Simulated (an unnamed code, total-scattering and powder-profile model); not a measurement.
**Reading a pair distribution function**

The sample is crystalline CaZn7. G(r) = 4πr[ρ(r) − ρ₀] is calculated in real space: each pair gives a Gaussian of variance (Ui + Uj)(1 − δ₂/r² + Qbroad²r²) and weight bi bj/⟨b⟩², damped by exp(−(Qdamp r)²/2) and cut at Qmax. Settings: X-ray weights (bi = Z), Uiso Zn 0.0056, Ca 0.0075 Å², Qmax 27 Å⁻¹, Qdamp 0.03 Å⁻¹, Qbroad 0.017 Å⁻¹, δ₂ 2.5 Å², r up to 22.0 Å, spherical particle of diameter 20 Å.

```text
 0.90  -0.59   1.00  -0.66   1.10  -0.70   1.20  -0.78
 1.30  -0.82   1.40  -0.89   1.50  -0.94   1.60  -0.99
 1.70  -1.05   1.80  -1.09   1.90  -1.17   2.00  -1.18
 2.10  -1.27   2.20  -1.28   2.30  -1.36   2.40  -1.37
 2.50  -1.36   2.60  -0.24   2.70   3.48   2.80   5.45
 2.90   4.29   3.00   3.58   3.10   2.14   3.20   0.05
 3.30  -0.77   3.40  -1.11   3.50  -1.59   3.60  -1.85
 3.70  -1.83   3.80  -1.59   3.90  -0.88   4.00  -0.61
 4.10  -0.42   4.20   0.51   4.30   0.73   4.40  -0.09
 4.50  -1.12   4.60  -1.89   4.70  -2.12   4.80  -2.04
 4.90  -1.42   5.00   0.43   5.10   3.06   5.20   5.09
 5.30   5.59   5.40   3.70   5.50   0.74   5.60  -1.18
 5.70  -2.06   5.80  -2.25   5.90  -1.95   6.00  -0.91
 6.10  -0.27   6.20  -1.18   6.30  -2.09   6.40  -2.17
 6.50  -1.54   6.60  -0.20   6.70   1.83   6.80   3.48
 6.90   2.67   7.00   0.20   7.10  -1.38   7.20  -1.41
 7.30  -0.83   7.40   0.36   7.50   1.79   7.60   1.15
 7.70  -0.51   7.80  -0.41   7.90   0.72   8.00   1.73
 8.10   1.91   8.20   0.63   8.30  -1.05   8.40  -2.00
 8.50  -2.28   8.60  -2.28   8.70  -2.07   8.80  -1.59
 8.90  -0.85   9.00   0.46   9.10   2.14   9.20   3.05
 9.30   2.60   9.40   1.19   9.50  -0.02   9.60  -0.52
 9.70  -0.84   9.80  -1.01   9.90  -0.56  10.00   0.28
10.10   0.84  10.20   0.79  10.30   0.15  10.40  -0.64
10.50  -0.98  10.60  -0.80  10.70  -0.31  10.80  -0.01
10.90  -0.04  11.00  -0.07  11.10  -0.17  11.20  -0.47
11.30  -0.61  11.40  -0.26  11.50   0.05  11.60   0.13
11.70   0.70  11.80   1.46
```
(pairs of r in Å and G in Å⁻²)

Q: Which pairs make the first peaks, at what distances and how many?

| maximum (Å) | G (Å⁻²) | heaviest pairs near it |
| --- | --- | --- |
| 2.79 | 5.5 | Zn–Zn 2.741 to 2.862 Å, 6 per Zn on average |
| 4.27 | 0.8 | Zn–Zn 4.259 Å, 3.4 per Zn on average; Zn–Ca 4.154 Å, 0.9 per Zn on average |

Weights bi bj/⟨b⟩² an atom pair: Zn–Zn 1.09, Zn–Ca 0.73, Ca–Ca 0.48.

Further pairs under 3.3 Å, not among the heaviest above: Zn–Ca 2.937 Å, 0.9 per Zn; Zn–Zn 2.942 Å, 0.9 per Zn; Zn–Ca 3.046 Å, 0.9 per Zn; Zn–Zn 3.051 Å, 1.7 per Zn; Zn–Zn 3.150 Å, 0.9 per Zn.

Below the shortest distance G follows −4πρ₀r with ρ₀ = 0.0563 Å⁻³, a slope of -0.708 Å⁻³, scaled by the particle's shape factor. The cut at Qmax adds ripples of period 2π/Qmax = 0.23 Å.

The structure:

Space group P-6m2 (no. 187), a = 6.0912 Å, c = 4.4205 Å.

| site | atom | x | y | z |
| --- | --- | --- | --- | --- |
| 1e | Zn | 2/3 | 1/3 | 0 |
| 3j | Zn | 0.6333 | 0.8166 | 0 |
| 3k | Zn | 0.4943 | 0.9886 | 1/2 |
| 1b | Ca | 0 | 0 | 1/2 |

A made-up structure: cell and coordinates come from a PBE relaxation of a made-up starting structure.

Run time: 34 s on 4 threads of Arm Neoverse V1, shared host (unnamed code, cell relaxation, PBE, CaZn7, 8 atoms, k-mesh 5×5×6, cutoff 420 eV).

[Logs are printed without paths, hosts, clocks, repeated set-up lines and the standing remarks that a program may print on its own settings, such as how far it seeks lower states.]

[A formula made up here can match a known compound.]
